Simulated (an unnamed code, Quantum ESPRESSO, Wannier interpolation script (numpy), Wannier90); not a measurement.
# 1T WTe2 monolayer: intrinsic spin Hall effect

Aim: the intrinsic spin Hall conductivity of 1T WTe2 monolayer and its change with filling.

Method: PBE, plane waves, spinors with spin–orbit coupling; Wannier interpolation on the unnamed code's states.

## Step 1: Set-up

The cell holds 3 atoms: 1 W and 2 Te. Its edges and angles: a = 4.116 Å, b = 4.116 Å, c = 16.460 Å, α = 90.0°, β = 90.0°, γ = 120.0°. own sheet built from covalent radii, 13 A of vacuum; start for a relaxation. Vacuum lies along c.

Structure file:

```cif
data_structure
_symmetry_space_group_name_H-M 'P 1'
_symmetry_Int_Tables_number 1
_cell_length_a 4.1160
_cell_length_b 4.1160
_cell_length_c 16.4600
_cell_angle_alpha 90.000
_cell_angle_beta 90.000
_cell_angle_gamma 120.000
_cell_volume 241.50
loop_
_atom_site_label
_atom_site_type_symbol
_atom_site_fract_x
_atom_site_fract_y
_atom_site_fract_z
_atom_site_occupancy
W1 W 0.00000 0.00000 0.50000 1
Te2 Te 0.33333 0.66667 0.60517 1
Te3 Te 0.66667 0.33333 0.39483 1
```

 

## Step 2: Coarse relaxation

The built sheet is only a guess, so atoms and in-plane cell are relaxed first, cheaply: no spin–orbit coupling and a coarse mesh. The height of the cell is held.

Input file input.yaml:

```yaml
crystal:
  lattice:
    - [4.116, 0.0, 0.0]
    - [-2.058, 3.564561, 0.0]
    - [0.0, 0.0, 16.46]
  atoms:
    - { symbol: W, position: [0.0, 0.0, 0.5] }
    - { symbol: Te, position: [0.33333333, 0.66666667, 0.60516556] }
    - { symbol: Te, position: [0.66666667, 0.33333333, 0.39483444] }
kpoints:
  mp_grid: { grid: [5, 5, 1] }
scf:
  occupations: { method: fermi_dirac, width: 0.05 }
  max_iter: 100
hamiltonian:
  xc: pbe
relax:
  adjacent_minimum: "off"
  f_tol: 0.05
  max_steps: 40
  cell: { fix: [c, alpha, beta] }
```

Started as:

```sh
dft run input.yaml --threads 4 --pin off --max-ram 10240MiB --backend cpu --events-out ev --progress --plain --runs-dir out
```

Numbers of over 12 decimals in the logs are rounded to 6 here.

Output:

```text
Engine: dft, aarch64-unknown-linux-gnu
Pseudopotentials: kind: paw
Pseudopotential: W, paw, valence charge 14, recommended cutoff 420 eV (normal), W.paw
Pseudopotential: Te, paw, valence charge 16, recommended cutoff 420 eV (normal), Te.paw
Functional definition: PBE
  parameter kappa = 0.804
  parameter beta = 0.066725
  exchange = pbe_x(kappa = kappa, mu = beta*pi^2/3)
[...]
F+E_penalty+E_count = -24344.37870706 eV   max|allowed force component| = 9.502e-4 eV/Å   (the final SCF, on the basis selected at the relaxed cell)
  cell:  # Å, volume = 178.6023 Å³
    - [3.539674, 0, 0]
    - [-1.769837, 3.065447, 0]
    - [0, 0, 16.46]
  atoms:
    - { symbol: W, position: [0, 0, 0.5] }
    - { symbol: Te, position: [0.333333, 0.666667, 0.611681] }
    - { symbol: Te, position: [0.666667, 0.333333, 0.388319] }
[key lines of the parts left out:]
SCF converged after 7 iterations
Free energy (F): -24344.378707 eV
Fermi energy:    3.223880 eV
P = ⅓ Tr σ = -0.0073 GPa (-0.073 kbar)
```

The job ended after 3.9 s (4 threads of Arm Neoverse V2, shared host; peak memory 0.52 GiB).

The steps of the relaxation:

| step | energy less that of the first step (eV) | largest force component (eV/Å) | pressure (GPa) | volume (Å³) |
| --- | --- | --- | --- | --- |
| 1 | 0.0000 | 1.5098 | -4.77 | 241.50 |
| 2 | -0.5858 | 0.7453 | -0.67 | 225.30 |
| 3 | -1.0090 | 0.3390 | -0.77 | 202.63 |
| 4 | -1.2017 | 0.0154 | -0.23 | 181.70 |
| 5 | -1.2052 | 0.0035 | 0.13 | 177.22 |
| 6 | -1.2059 | 0.0001 | 0.00 | 178.60 |
| 7* | -1.2033 | 0.0009 | -0.01 | 178.60 |

Relaxation steps marked * repeat the geometry before them on a plane-wave basis chosen anew for their cell, so energy and pressure can jump there.

Forces are held to the 12 operations that the run works with; a distortion that breaks them can't arise in this run.

| cell as run | before | after | change |
| --- | --- | --- | --- |
| a (Å) | 4.116 | 3.540 | -14.0 % |
| b (Å) | 4.116 | 3.540 | -14.0 % |

The atoms that moved most (Å, along periodic axes as changes of fractional coordinates times the final cell, across vacuum about the mean position):

| atom | dx | dy | dz | length |
| --- | --- | --- | --- | --- |
| Te2 | 0.000 | 0.000 | 0.107 | 0.107 |
| Te3 | 0.000 | 0.000 | -0.107 | 0.107 |

The relaxed structure:

```xyz
3
Lattice="3.5397 0.0000 0.0000 -1.7698 3.0654 0.0000 0.0000 0.0000 16.4600" Properties=species:S:1:pos:R:3
W     0.0000    0.0000    8.2300
Te    0.0000    2.0436   10.0683
Te    1.7698    1.0218    6.3917
```

## Step 3: Relaxation

A finer mesh and a tighter force limit carry the relaxation on; a new start also renews the basis for the changed cell.

Input file input.yaml:

```yaml
crystal:
  lattice:
    - [3.5396738197, 0.0, 0.0]
    - [-1.7698369098, 3.065447449, 0.0]
    - [0.0, 0.0, 16.46]
  atoms:
    - { symbol: W, position: [0.0, 0.0, 0.5] }
    - { symbol: Te, position: [0.3333333333, 0.6666666667, 0.6116809802] }
    - { symbol: Te, position: [0.6666666667, 0.3333333333, 0.3883190198] }
kpoints:
  mp_grid: { grid: [8, 8, 1] }
scf:
  occupations: { method: fermi_dirac, width: 0.05 }
  max_iter: 100
hamiltonian:
  xc: pbe
relax:
  adjacent_minimum: "off"
  f_tol: 0.01
  max_steps: 60
  cell: { fix: [c, alpha, beta] }
```

Output:

```text
[...]
Crystal: 3 atoms, lattice volume = 178.602 Å³
Basis set: ecut = 420 eV, 3457 PW (Γ), exchange–correlation on 48×48×240 points (8 copies of the dense FFT grid, shifted against one another)
Bands: 28, of which v1, the nominal top of the filled ones, is band 23 counted from 1 (22 counted from 0)
Symmetry: 12 space group operations
[...]
k-points: 10 of 64
[...]
0.000000      -0.000000      -0.008854
  P = ⅓ Tr σ = -0.0026 GPa (-0.026 kbar)
--- Relaxed structure (4 steps of the walk, 3 accepted, 1 SCFs on fresh bases) ---
[...]
cell:  # Å, volume = 176.0144 Å³
    - [3.513936, -2.8657616636477587e-11, 0]
    - [-1.756968, 3.043158, 0]
    - [0, 0, 16.46]
  atoms:
    - { symbol: W, position: [0, 0, 0.500000] }
    - { symbol: Te, position: [0.333333, 0.666667, 0.613064] }
    - { symbol: Te, position: [0.666667, 0.333333, 0.386936] }
[key lines of the parts left out:]
SCF converged after 4 iterations
Free energy (F): -24344.361424 eV
Fermi energy:    3.474914 eV
```

Elapsed: 3 s, on 4 threads; peak memory 0.48 GiB.

Step by step:

| step | energy less that of the first step (eV) | largest force component (eV/Å) | pressure (GPa) | volume (Å³) |
| --- | --- | --- | --- | --- |
| 1 | 0.0000 | 0.1025 | 0.05 | 178.60 |
| 2 | 0.0006 | 0.2163 | -0.48 | 175.95 |
| 3 | -0.0031 | 0.0040 | -0.05 | 176.81 |
| 4 | -0.0034 | 0.0026 | 0.00 | 176.01 |
| 5* | -0.0031 | 0.0026 | 0.00 | 176.01 |

Relaxation steps marked * repeat the geometry before them on a plane-wave basis chosen anew for their cell, so energy and pressure can jump there. Relaxation step 2 was tried and not accepted.

Forces are held to the 12 operations that the run works with; a distortion that breaks them can't arise in this run.

| cell as run | before | after | change |
| --- | --- | --- | --- |
| a (Å) | 3.540 | 3.514 | -0.7 % |
| b (Å) | 3.540 | 3.514 | -0.7 % |

The atoms that moved most (Å, along periodic axes as changes of fractional coordinates times the final cell, across vacuum about the mean position):

| atom | dx | dy | dz | length |
| --- | --- | --- | --- | --- |
| Te3 | 0.000 | 0.000 | -0.023 | 0.023 |
| Te2 | 0.000 | 0.000 | 0.023 | 0.023 |

Final coordinates:

```cif
data_structure
_symmetry_space_group_name_H-M 'P 1'
_symmetry_Int_Tables_number 1
_cell_length_a 3.5139
_cell_length_b 3.5139
_cell_length_c 16.4600
_cell_angle_alpha 90.000
_cell_angle_beta 90.000
_cell_angle_gamma 120.000
_cell_volume 176.01
loop_
_atom_site_label
_atom_site_type_symbol
_atom_site_fract_x
_atom_site_fract_y
_atom_site_fract_z
_atom_site_occupancy
W1 W 0.00000 0.00000 0.50000 1
Te2 Te 0.33333 0.66667 0.61306 1
Te3 Te 0.66667 0.33333 0.38694 1
```

## Step 4: SCF on spinors

A spin Hall current needs spin–orbit coupling here, so the states are spinors from the start. The run fixes the density and the energy scale for the windows of the Wannier step. A path through the zone is solved too, as a test for the model.

Input file input.yaml:

```yaml
crystal:
  lattice:
    - [3.5139358576, 0.0, 0.0]
    - [-1.7569679288, 3.0431577199, 0.0]
    - [0.0, 0.0, 16.46]
  atoms:
    - { symbol: W, position: [0.0, 0.0, 0.5] }
    - { symbol: Te, position: [0.3333333333, 0.6666666667, 0.6130643203] }
    - { symbol: Te, position: [0.6666666667, 0.3333333333, 0.3869356797] }
kpoints:
  mp_grid: { grid: [7, 7, 1] }
  band_path:
    path:
      - [0.0, 0.0, 0.0]
      - [0.5, 0.0, 0.0]
      - [0.3333333333, 0.3333333333, 0.0]
      - [0.0, 0.0, 0.0]
    npoints: 15
scf:
  occupations: { method: fermi_dirac, width: 0.05 }
  n_extra_bands: 12
  max_iter: 120
hamiltonian:
  xc: pbe
magnetization:
  noncollinear: true
  spin_orbit: true
output:
  write_bands: true
  eigenvalues: true
checkpoint:
  write: ck
```

Output:

```text
[...]
non-collinear run that drives no moment, with spin-orbit: no starting moment large enough to seed its density (crystal.atoms[].spin), no starting occupations that ask for one, no magnetisation constraint and no magnetic field, so the semilocal B_xc is pinned to zero
Crystal: 3 atoms, lattice volume = 176.014 Å³
Basis set: ecut = 420 eV, 3421 PW (Γ)
Bands: 58, of which v1, the nominal top of the filled ones, is band 46 counted from 1 (45 counted from 0)
Symmetry: 12 space group operations + 12 with time reversal
[...]
k-points: 8 of 49
Projection manifold: j_resolved (fully-relativistic pseudo-atomic orbitals)
[...]
SCF iter   1: F=—  HF=-24374.808322 eV  |F-HF|=—  |Δ(HF+E_count)|=         —  Δρ=1.84e-2  dr2=2.51e0  dr2_m=0.00e0 (ungated)  ethr=3.10e-3  |M|=0.00e0 ∫|m|=0.00e0 μB  |m|>n=0.0e0 m-floor=0.0e0 τ_xc=0.0e0  β_m=1.00  ⟨swp⟩=10.4  Hψ=1262  notcnv=0  defer=10
[...]
spin=Noncollinear: LDOS preconditioning applied to the charge; magnetization (m_x, m_y, m_z) channels mix plain (no charge-response kernel on spin).
SCF iter   2: F=—  HF=-24375.003891 eV  |F-HF|=—  |Δ(HF+E_count)|=   1.96e-1  Δρ=1.94e-2  dr2=4.53e0  dr2_m=0.00e0 (ungated)  ethr=3.10e-3  |M|=0.00e0 ∫|m|=0.00e0 μB  |m|>n=0.0e0 m-floor=0.0e0 τ_xc=0.0e0  β_m=0.75  ⟨swp⟩=4.5  Hψ=517  notcnv=0  defer=26
[...]
SCF iter   8: F=-24374.412367 eV  HF=-24374.412367 eV  |F-HF|=9.93e-9  |Δ(HF+E_count)|=   1.78e-7  Δρ=2.34e-6  dr2=1.19e-8  dr2_m=0.00e0 (ungated)  ethr=2.17e-10  |M|=0.00e0 ∫|m|=0.00e0 μB  |m|>n=0.0e0 m-floor=0.0e0 τ_xc=0.0e0  ⟨swp⟩=14.0  Hψ=814  notcnv=0
SCF 1 converged in 8 iterations: F = -24374.412367 eV  dr2 = 1.19e-8
[...]
NSCF: frozen V_eff on 46 k-points
SCF converged after 8 iterations
Magnetization: |M| = 0.0000 μB,  M = (+0.0000, +0.0000, +0.0000) μB
Absolute magnetization: 0.0000 μB (∫|m|)
  site 0: m = (+0.0000, +0.0000, +0.0000) μB, |m| = 0.0000 μB  (R = 1.14 Å)
  site 1: m = (+0.0000, +0.0000, +0.0000) μB, |m| = 0.0000 μB  (R = 1.14 Å)
  site 2: m = (+0.0000, +0.0000, +0.0000) μB, |m| = 0.0000 μB  (R = 1.14 Å)
Free energy (F): -24374.412367 eV
[...]
Internal energy: -24374.405500 eV  (E = F + TS)
E sigma→0 (E₀):  -24374.408933 eV
Entropy (-TS):   -0.006867 eV (-2.289 meV/atom)
Fermi energy:    3.564060 eV
[...]
--- Band table (eV; the first three rows and the last of 8) ---
  k-point 0: bands = [... 42 lower, 2.8780, 2.8780, 2.8812, 2.8812, 4.2290, 4.2290, 5.0533, 5.0533, ... 8 higher]
  k-point 1: bands = [... 42 lower, 2.3416, 2.3416, 2.4971, 2.4971, 4.0060, 4.0060, 4.8532, 4.8532, ... 8 higher]
  k-point 2: bands = [... 42 lower, 1.8491, 1.8491, 2.3296, 2.3296, 3.9777, 3.9777, 4.6472, 4.6472, ... 8 higher]
  k-point 7: bands = [... 42 lower, 0.2563, 0.2563, 3.4335, 3.4335, 3.7117, 3.7117, 4.6099, 4.6099, ... 8 higher]
```

Wall time 17 s (4 threads); peak memory 1 GiB; 67 s of CPU time.

This step gave:

```yaml
fermi_energy: 3.564 eV
```

The run, held to time reversal, converged; its Fermi energy lies at 3.56 eV on this program's zero.

## Step 5: Topological invariants

The run restarts from the converged density, follows the filled states over planes of the zone, and reads parities where the symmetry of the state allows it.

input.yaml, the sections that differ from step 4:

```yaml
kpoints:
  mp_grid: { grid: [7, 7, 1] }
checkpoint:
  read: ck
output:
  topological_invariants: true
# crystal, scf, hamiltonian, magnetization: as in step 4
```

Output:

```text
[...]
Crystal: 3 atoms, lattice volume = 176.014 Å³
Basis set: ecut = 420 eV, 3421 PW (Γ)
Bands: 58, of which v1, the nominal top of the filled ones, is band 46 counted from 1 (45 counted from 0)
Symmetry: 12 space group operations + 12 with time reversal
[...]
k-points: 8 of 49
[...]
--- Topological invariants of the lowest 46 bands, as many as the electrons (of this functional, at the state reached) ---
  two sampled axes: the sheet's index is ν = 0
  bands 46 and 47 are separated throughout the plane, as estimated from the states at the SCF's k-points
  smallest direct gap kept (no minimum is searched for): 0.1440 eV, known to 6.6e-4 eV, at k = (0.3319, 0.3319, 0.0000) in reciprocal vectors
  plane       ν
  k3 = 0      0
[key lines of the parts left out:]
Converged-ψ floor refinement (derivative, response, wavefunction or occupation consumer): ⟨swp⟩=6.9  Hψ=1818  notcnv=0
SCF converged after 3 iterations
Magnetization: |M| = 0.0000 μB,  M = (+0.0000, +0.0000, +0.0000) μB
Free energy (F): -24374.412367 eV
Fermi energy:    3.564163 eV
```

Wall time 23 s (4 threads); peak memory 1.2 GiB; 88 s of CPU time.

Planes of the zone:

| normal | place | result |
| --- | --- | --- |
| b3 | centre | ν = 0 |

Odd-parity filled bands at the time-reversal-invariant points:

| k | odd bands |
| --- | --- |
| (0.0, 0.0, 0.0) | 20 |
| (0.0, 0.5, 0.0) | 24 |
| (0.5, 0.0, 0.0) | 24 |
| (0.5, 0.5, 0.0) | 24 |

The Z₂ index is 0: no edge states are protected by time reversal. But these bands overlap the next ones in energy by 0.07 eV, so the system conducts: the index belongs to the lowest 46 bands, and no quantised response follows.

## Step 6: The Wannier set

The dense sums are done on a tight-binding model made from this coarse mesh. The frozen window covers the Fermi energy, where the model has to be best; the outer window reaches high to give the trial orbitals states to project on.

Trial orbitals: W 6s, W 5d, Te 5s and Te 5p (28 spinor functions). The windows are counted from the Fermi energy of the run before: outer to 10.0 eV above it, frozen to 3.0 eV.

input.yaml, as its differences from that of step 5:

```diff
@@ -23,2 +23,10 @@
 output:
-  topological_invariants: true
+  wannier:
+    kmesh: [5, 5, 1]
+    projections:
+      - { species: W, l: s, shell: 6 }
+      - { species: W, l: d, shell: 5 }
+      - { species: Te, l: s, shell: 5 }
+      - { species: Te, l: p, shell: 5 }
+    seedname: w
+    disentanglement: { window: [-10.34, 13.56], frozen_window: [-10.34, 6.51] }
```

Output:

```text
[...]
Crystal: 3 atoms, lattice volume = 176.014 Å³
Basis set: ecut = 420 eV, 3421 PW (Γ)
Bands: 58, of which v1, the nominal top of the filled ones, is band 46 counted from 1 (45 counted from 0)
Symmetry: 12 space group operations + 12 with time reversal
[...]
k-points: 8 of 49
Projection manifold: j_resolved (fully-relativistic pseudo-atomic orbitals)
[...]
SCF iter   3: F=-24374.412367 eV  HF=-24374.412367 eV  |F-HF|=2.99e-9  |Δ(HF+E_count)|=   2.94e-9  Δρ=1.21e-6  dr2=3.97e-9  dr2_m=0.00e0 (ungated)  ethr=3.72e-11  |M|=0.00e0 ∫|m|=0.00e0 μB  |m|>n=0.0e0 m-floor=0.0e0 τ_xc=0.0e0  ⟨swp⟩=1.0  Hψ=694  notcnv=0
SCF 1 converged in 3 iterations: F = -24374.412367 eV  dr2 = 3.97e-9
[...]
WARN: eigensolver did not converge (k=0): 2 band(s) unlocked after 20 sweeps at ethr=2.57e-12 eV (storage-precision floor; scheduled 1.00e-12 eV) (lowest unlocked band 54, counted from 0; max residual 1.03e-5 eV among the unlocked bands, 1.03e-5 eV over every band; other slots of this pass that fall short are told together in one closing line; warning suppressed until the next SCF loop or pass starts)
WARN: eigensolver did not converge in 7 slots of this pass, the one above among them; of largest residual over every band (k=4): 4 band(s) unlocked (lowest unlocked band 54, counted from 0; max residual 3.96e-4 eV among the unlocked bands, 3.96e-4 eV over every band); of lowest unlocked band (k=0): band 54
the Wannier pass solved 7 of the 25 points of its mesh, and has the states at the others by symmetry: states obtained by the crystal's operations at points that were solved too leave a residual of 3.14e-13 eV (read by the count's bands and the next), within 1.11e-5 eV
[...]
SCF converged after 3 iterations
Magnetization: |M| = 0.0000 μB,  M = (+0.0000, +0.0000, +0.0000) μB
Absolute magnetization: 0.0000 μB (∫|m|)
  site 0: m = (+0.0000, +0.0000, +0.0000) μB, |m| = 0.0000 μB  (R = 1.14 Å)
  site 1: m = (+0.0000, +0.0000, +0.0000) μB, |m| = 0.0000 μB  (R = 1.14 Å)
  site 2: m = (+0.0000, +0.0000, +0.0000) μB, |m| = 0.0000 μB  (R = 1.14 Å)
Free energy (F): -24374.412367 eV
[...]
Internal energy: -24374.405500 eV  (E = F + TS)
E sigma→0 (E₀):  -24374.408933 eV
Entropy (-TS):   -0.006867 eV (-2.289 meV/atom)
Fermi energy:    3.564163 eV
[...]
--- Band table (eV; the first three rows and the last of 8) ---
  k-point 0: bands = [... 42 lower, 2.8781, 2.8781, 2.8813, 2.8813, 4.2291, 4.2291, 5.0534, 5.0534, ... 8 higher]
  k-point 1: bands = [... 42 lower, 2.3417, 2.3417, 2.4972, 2.4972, 4.0061, 4.0061, 4.8533, 4.8533, ... 8 higher]
  k-point 2: bands = [... 42 lower, 1.8492, 1.8492, 2.3297, 2.3297, 3.9778, 3.9778, 4.6473, 4.6473, ... 8 higher]
  k-point 7: bands = [... 42 lower, 0.2564, 0.2564, 3.4336, 3.4336, 3.7118, 3.7118, 4.6100, 4.6100, ... 8 higher]
```

Elapsed: 15 s, on 4 threads; peak memory 0.93 GiB.

The run warns that some states missed the solver's threshold; the test on the path below shows whether that reached the model.

The run wrote the overlaps, projections and energies for the next step.

[end of part 1 of 2]

[Logs and program files are shortened in this print: banners, set-up blocks, solver, clock and traceback lines can be left out without a mark of their own.]

[Logs are printed without paths, hosts, clocks, repeated set-up lines and the standing remarks that a program may print on its own settings, such as how far it seeks lower states.]

[Hosts, paths, dates, database ids (printed as entryN), source tags and the programs' standing remarks are cut or masked in the printed files.]

[Where a cell is said to come from a database of computed structures, the database is the Materials Project.]

[Lattice constants of own cells that a recipe calls measured were typed without a cited source.]

[This study's Quantum ESPRESSO runs used version 7.5.]
